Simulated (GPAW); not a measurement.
### Ballistic transport through a Cu chain with an Al atom bridging one bond, cheap and dear

The cell holds 11 atoms: 10 Cu and 1 Al. Its edges and angles: a = 9.000 Å, b = 9.000 Å, c = 23.200 Å, α = 90.0°, β = 90.0°, γ = 90.0°. Regions: left lead, 5 atoms (5 Cu); channel, 1 atom (1 Al); right lead, 5 atoms (5 Cu). Vacuum lies along a and b. The structure is stacked along c, and the current runs across the ab planes.

```yaml
method: GPAW LCAO, PAW setups; Landauer transmission from Green's functions with principal layers (ASE), zero bias (and 1 further level or step)
program: GPAW 26.7.0
settings_of_one_run: DZP basis, PBE, grid spacing 0.2 Å, smearing width 0.1 eV, energies (-3, 3, 0.075) eV, broadening 0.0001 eV, 1×1×4 SCF mesh, 16 k-points along the leads, period 6.9 Å, temperature 300 K, bias (0.1, 0.2, 0.5, 1, 1.5, 2) V
cost: 6 runs, 2.4 min in all on 1 thread of Arm Neoverse V2, shared host (the runs of this entry)
notes: The geometry was built from estimated bond lengths and not relaxed, so the numbers describe this model structure. The run had no spin polarisation, so a magnetic state, which chains and small molecules with open shells often have, wasn’t tested. The currents use the zero-bias T(E) throughout, which holds only while the bias is small against the distance to the nearest feature.
conductance: 0.890 G₀
transmission_at_the_fermi_level_mean_of_the_spins: 0.891
```

In the dzp basis the junction conducts 0.890 G₀ at 300 K, with T = 0.891 a spin at the Fermi level; the sz basis reaches that conductance within 10 %. At the Fermi level one eigenchannel carries the current (0.89).

[Logs are printed without paths, hosts, clocks, repeated set-up lines and the standing remarks that a program may print on its own settings, such as how far it seeks lower states.]

[Hosts, paths, dates, database ids (printed as entryN), source tags and the programs' standing remarks are cut or masked in the printed files.]
